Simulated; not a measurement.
Computed results, one entry a study.

BeHg (built on the sites of a database entry of SrHg): from the cell to its phonons. The structure is cubic, space group Pm-3m (No. 221). Conventional cell: a = 3.080 Å, b = 3.080 Å, c = 3.080 Å, α = 90.00°, β = 90.00°, γ = 90.00°. Nearest to Be lie 8 Hg at 2.67 Å. Hg has 8 Be at 2.67 Å nearest. Farther neighbours are not listed. The calculation used DFT PBEsol, scalar-relativistic, plane waves, PseudoDojo norm-conserving pseudopotentials, with cutoff 1197.3 eV, 12×12×12 k-mesh, 4×4×4 q-mesh, Methfessel-Paxton occupations, smearing width 0.15 eV in one of its runs. The space group after relaxation (within 0.01 Å) is Pm-3m, the volume per atom is 14.6 Å³ and the electronic character is no gap on this mesh. The highest optical mode at the zone centre (no LO-TO term) is 216 cm⁻¹, the lowest optical zone-centre mode is 216 cm⁻¹ and the lowest mode on the q mesh (acoustic modes at Γ apart) is -76.6 cm⁻¹. The highest frequency on the path or at a solved wavevector is 280 cm⁻¹. For “imaginary modes on the 4×4×4 q mesh” the answer is yes. It took 5 runs, 9.1 min in all on 4 threads of Arm Neoverse V2, shared host (the runs of this entry). Modes are clearly imaginary (beyond 10i cm⁻¹) at 4 of the 10 irreducible wavevectors, most at q = (0, -0.5, -0.5) (76.6i cm⁻¹), so this structure is not a minimum of the energy. The optical modes at Γ form one degenerate level at 216 cm⁻¹. The structure was built from a prototype and need not be the compound's stable phase. The program's warnings: vibrations at or below zero. With no gap, or one that is small against the smearing, the frequencies hang on the k mesh and the smearing, most of all near Kohn anomalies. Spin-orbit coupling is left out, which can matter for the heavy elements here. The starting cell was built on a prototype and not taken from a measurement, so the phase need not exist. These are harmonic frequencies at zero temperature: anharmonic shifts, linewidths and thermal expansion are left out.

[Hosts, paths, dates, database ids (printed as entryN), source tags and the programs' standing remarks are cut or masked in the printed files.]
